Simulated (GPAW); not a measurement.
# Li/Pd(110): work function by functional and basis, part 2 of 2

Wanted: work functions and dipole of Li/Pd(110), with the cost of each level.

GPAW 26.7.0; GPAW, PAW setups; slab in vacuum, relaxation (the session's first sound run).

So far, upper work function (eV): step 2 (relaxation, PBE, GPAW) 2.87; step 3 (plane waves, PBE) 2.87; step 4 (self-consistent run: xc = "vdW-DF2", GPAW, PAW setups, GPAW) 3.11; step 5 (self-consistent run: xc = "LDA") 3.01; step 6 (self-consistent run: xc = "RPBE") 2.78.

## (7) Self-consistent run: xc = "revPBE"

The same geometry under revPBE, to see how far the functional moves the levels against the vacuum.

The input, run.py:

```python
import json
import numpy as np
from ase import Atoms
from gpaw import GPAW, PW

slab = Atoms(
    ['Pd', 'Pd', 'Pd', 'Pd', 'Pd', 'Li'],
    positions=[
        [0.00000, 0.00000, 8.00000],
        [1.94500, 1.37532, 9.37532],
        [0.00000, 0.00000, 10.75065],
        [1.94500, 1.37532, 12.25982],
        [0.00000, 0.00000, 13.55911],
        [1.94500, 0.00000, 14.95620]],
    cell=[[3.89, 0.0, 0.0], [0.0, 2.75065, 0.0], [0.0, 0.0, 23.52035]],
    pbc=[True, True, False])

slab.calc = GPAW(mode=PW(400), xc='revPBE', kpts={'size': (8, 11, 1), 'gamma': True},
                 occupations={'name': 'fermi-dirac', 'width': 0.1}, nbands='300%',
                 convergence={'density': 1e-05}, maxiter=200,
                 poissonsolver={'dipolelayer': 'xy'},
                 symmetry={'tolerance': 1e-3}, txt='slab.txt')
result = {}
energy = slab.get_potential_energy()
fermi = slab.calc.get_fermi_level()
v = slab.calc.get_electrostatic_potential().mean((0, 1)) - fermi
n = slab.calc.get_pseudo_density().mean((0, 1))
L = slab.cell[2, 2]
z = np.arange(len(v)) * L / len(v)
low, high = slab.positions[:, 2].min(), slab.positions[:, 2].max()
below, above = np.interp([low - 5.8, high + 5.8], z, v)
slopes = [np.interp(x, z, np.gradient(v, z)) for x in (low - 5.8, high + 5.8)]
eps = np.array([[slab.calc.get_eigenvalues(k, s) for k in range(len(slab.calc.get_ibz_k_points()))]
                for s in range(slab.calc.get_number_of_spins())]) - fermi
top, bottom = eps[eps < 0].max(), eps[eps > 0].min()
dipole = slab.get_dipole_moment()[2]
print(f'energy {energy:.4f} eV, Fermi level {fermi:.4f} eV, dipole {dipole:.5f} e A')
print(f'potential 5.8 A off the faces, from the Fermi level: lower {below:.4f} eV, upper {above:.4f} eV')
print(f'slope of the potential there: lower {slopes[0]:.5f}, upper {slopes[1]:.5f} eV/A')
print(f'nearest levels on the mesh: {top:.4f} and {bottom:.4f} eV')
print('magnetic moment', round(slab.get_magnetic_moment(), 3))
result.update(energy=energy, fermi=fermi, dipole=dipole, below=below, above=above, slopes=slopes, edges=[top, bottom],
              z=z.tolist(), v=v.tolist(), n=n.tolist(), positions=slab.positions.tolist(),
              forces=slab.get_forces(apply_constraint=False).tolist(), moments=slab.get_magnetic_moments().tolist())
json.dump(result, open('result.json', 'w'))
```

Launch:

```
$ OMP_NUM_THREADS=1 OPENBLAS_NUM_THREADS=1 python run.py
```

What it wrote:

```text
energy -17.3691 eV, Fermi level 0.4639 eV, dipole 0.11394 e A
potential 5.8 A off the faces, from the Fermi level: lower 4.6979 eV, upper 2.7713 eV
slope of the potential there: lower -0.00002, upper 0.00050 eV/A
nearest levels on the mesh: -0.0011 and 0.0052 eV
magnetic moment 0.0
```

Wall time 16 min (1 thread of Arm Neoverse V1, shared host); peak memory 0.48 GiB.

This step gave:

| Quantity | Value |
| --- | --- |
| dipole along the normal | 0.1139 e·Å |
| levels nearest the Fermi level on the mesh | -0.001123, 0.005217 eV from the Fermi level |
| upper work function | 2.771 eV |
| lower work function | 4.698 eV |

The electrostatic potential energy of an electron (without an applied field's), less the Fermi level, planar mean oscillates, so the rows of the table below give means over windows of 1.42 Å about each position, cut where the curve ends. Its maxima inside the range that stand out by 2 % of the span (Å: eV): 2.4: 4.70, 8.7: -5.62, 10.1: -5.91, 11.6: -4.09, 12.9: -7.00, 14.6: -1.17. Its minima: 8.0: -12.6, 9.3: -13.3, 10.7: -13.1, 12.3: -13.3, 13.5: -13.2, 14.9: -1.63.

Electrostatic potential energy of an electron (without an applied field's), less the Fermi level, planar mean against z; means over each step:

```csv
z (Å),"electrostatic potential energy of an electron (without an applied field's), less the Fermi level, planar mean (eV)"
0.71,4.57
2.13,4.70
3.55,4.70
4.97,4.68
6.39,3.94
7.81,-7.16
9.23,-9.32
10.65,-9.14
12.07,-8.92
13.49,-9.24
14.91,-1.16
16.33,1.96
17.75,2.70
19.17,2.77
20.59,2.77
22.01,2.77
```

The upper face's work function is 2.771 eV, against 2.868 eV in the first plane-wave PBE run at this geometry.

## (8) OptPBE vdW: xc = "optPBE-vdW"

The same geometry under optPBE-vdW, to see how far the functional moves the levels against the vacuum (the van der Waals functionals take revPBE setups).

run.py: that of step 7 with these lines changed.

```diff
@@ -17,3 +17,3 @@
 
-slab.calc = GPAW(mode=PW(400), xc='revPBE', kpts={'size': (8, 11, 1), 'gamma': True},
+slab.calc = GPAW(mode=PW(400), xc='optPBE-vdW', kpts={'size': (8, 11, 1), 'gamma': True},
                  occupations={'name': 'fermi-dirac', 'width': 0.1}, nbands='300%',
```

What it wrote:

```text
energy -93.6201 eV, Fermi level 0.2443 eV, dipole 0.12180 e A
potential 5.8 A off the faces, from the Fermi level: lower 5.0724 eV, upper 3.0130 eV
slope of the potential there: lower -0.00010, upper 0.00076 eV/A
nearest levels on the mesh: -0.0027 and 0.0055 eV
magnetic moment 0.0
```

Wall time 15 min (1 thread); peak memory 0.62 GiB.

This step gave:

* dipole along the normal: 0.1218 e·Å
* levels nearest the Fermi level on the mesh: -0.002717, 0.005493 eV from the Fermi level
* upper work function: 3.013 eV
* lower work function: 5.072 eV

The upper face's work function is 3.013 eV, against 2.868 eV in the first plane-wave PBE run at this geometry.

## (9) The ladder

Times are for 1 thread of Arm Neoverse V1, shared host. The runs compared:

```
no.         run  upper work function (eV)  lower work function (eV)    time  memory (GiB)
  1          pw                     2.868                     4.864  14 min          0.48
  2     vdW DF2                     3.111                     5.313  21 min          0.62
  3         LDA                     3.007                     5.262  14 min          0.48
  4        RPBE                     2.777                     4.680  16 min          0.48
  5      revPBE                     2.771                     4.698  16 min          0.48
  6  optPBE vdW                     3.013                     5.072  15 min          0.62
```

## (10) Real-space grid

A real-space grid is a second complete basis, so it checks the plane-wave result.

run.py: that of step 8 with these lines changed.

```diff
@@ -3,3 +3,3 @@
 from ase import Atoms
-from gpaw import GPAW, PW
+from gpaw import GPAW
 
@@ -17,3 +17,3 @@
 
-slab.calc = GPAW(mode=PW(400), xc='optPBE-vdW', kpts={'size': (8, 11, 1), 'gamma': True},
+slab.calc = GPAW(mode='fd', h=0.18, xc='PBE', kpts={'size': (8, 11, 1), 'gamma': True},
                  occupations={'name': 'fermi-dirac', 'width': 0.1}, nbands='300%',
```

What it wrote:

```text

```

Run time: 27 min. Hardware: 1 thread; peak memory 3.1 GiB.

The run was cut off at its time limit.

## (11) Atomic orbitals

Atom-centred orbitals end a few angstrom from the surface, which tests how much the density's tail matters.

run.py: that of step 10 with these lines changed.

```diff
@@ -17,4 +17,4 @@
 
-slab.calc = GPAW(mode='fd', h=0.18, xc='PBE', kpts={'size': (8, 11, 1), 'gamma': True},
-                 occupations={'name': 'fermi-dirac', 'width': 0.1}, nbands='300%',
+slab.calc = GPAW(mode='lcao', basis='dzp', h=0.18, xc='PBE', kpts={'size': (8, 11, 1), 'gamma': True},
+                 occupations={'name': 'fermi-dirac', 'width': 0.1}, nbands='120%',
                  convergence={'density': 1e-05}, maxiter=200,
```

What it wrote:

```text

```

It took 21 min on 1 thread; peak memory 0.51 GiB.

The run was cut off at its time limit.

## (12) Side by side

Results and costs are gathered.

This step: comparison of work functions, dipole and cost (GPAW 26.7.0).

Ladder, by row:

| step | code | work function, upper (eV) | work function, lower (eV) | dipole (e Å) | wall time (s) | peak memory (GiB) | threads |
| --- | --- | --- | --- | --- | --- | --- | --- |
| pw | GPAW | 2.868 | 4.864 | 0.1181 | 866.5 | 0.48 | 1 |
| vdW-DF2 | GPAW | 3.111 | 5.313 | 0.1302 | 1245 | 0.62 | 1 |
| LDA | GPAW | 3.007 | 5.262 | 0.1333 | 860.9 | 0.48 | 1 |
| RPBE | GPAW | 2.777 | 4.68 | 0.1126 | 945.6 | 0.48 | 1 |
| revPBE | GPAW | 2.771 | 4.698 | 0.1139 | 966.5 | 0.48 | 1 |
| optPBE-vdW | GPAW | 3.013 | 5.072 | 0.1218 | 887.5 | 0.62 | 1 |

## (13) A changed run

One more run, with changed settings.

This step: GPAW, PAW setups; slab in vacuum (GPAW 26.7.0).

run.py: that of step 11 with these lines changed.

```diff
@@ -3,3 +3,4 @@
 from ase import Atoms
-from gpaw import GPAW
+from gpaw import GPAW, PW
+from gpaw.external import ConstantElectricField
 
@@ -15,8 +16,8 @@
     cell=[[3.89, 0.0, 0.0], [0.0, 2.75065, 0.0], [0.0, 0.0, 23.52035]],
-    pbc=[True, True, False])
+    pbc=[True, True, True])
 
-slab.calc = GPAW(mode='lcao', basis='dzp', h=0.18, xc='PBE', kpts={'size': (8, 11, 1), 'gamma': True},
-                 occupations={'name': 'fermi-dirac', 'width': 0.1}, nbands='120%',
-                 convergence={'density': 1e-05}, maxiter=200,
-                 poissonsolver={'dipolelayer': 'xy'},
+slab.calc = GPAW(mode=PW(400), xc='PBE', kpts={'size': (8, 11, 1), 'gamma': True},
+                 occupations={'name': 'fermi-dirac', 'width': 0.1}, nbands='300%',
+                 convergence={'density': 1e-05}, maxiter=50,
+                 external=ConstantElectricField(0.1, [0, 0, 1]),
                  symmetry={'tolerance': 1e-3}, txt='slab.txt')
```

What it wrote:

```text

```

The job ended after 20 s (1 thread; peak memory 0.64 GiB).

The run was cut off at its time limit.

The fault put into the input: a field without a dipole layer in a repeating cell (field = 0.1, dipole = false and pbc_z = true).

## (14) Summary of results

```yaml
work_function_upper_and_lower_face: 2.868 and 4.864 eV
dipole_along_the_normal: 0.118 e Å
```

In words: With plane waves and PBE the work function is 2.87 eV on the upper face and 4.86 eV on the lower. The two faces differ by 2.0 eV, the step that the slab's dipole makes (e p/(ε0 A) gives 2.0 eV), so the dipole layer is needed. Over the sound runs of the table the upper face's work function spans 2.771 (revPBE) to 3.111 eV (vdW-DF2). The cell of 10.7 Å² holds one Li, started on one chosen site; other sites and coverages weren't tried. The in-plane lattice was kept as typed, which isn't the functional's own and leaves some strain; spin-orbit coupling and temperature are left out.

[Logs are printed without paths, hosts, clocks, repeated set-up lines and the standing remarks that a program may print on its own settings, such as how far it seeks lower states.]

[Hosts, paths, dates, database ids (printed as entryN), source tags and the programs' standing remarks are cut or masked in the printed files.]
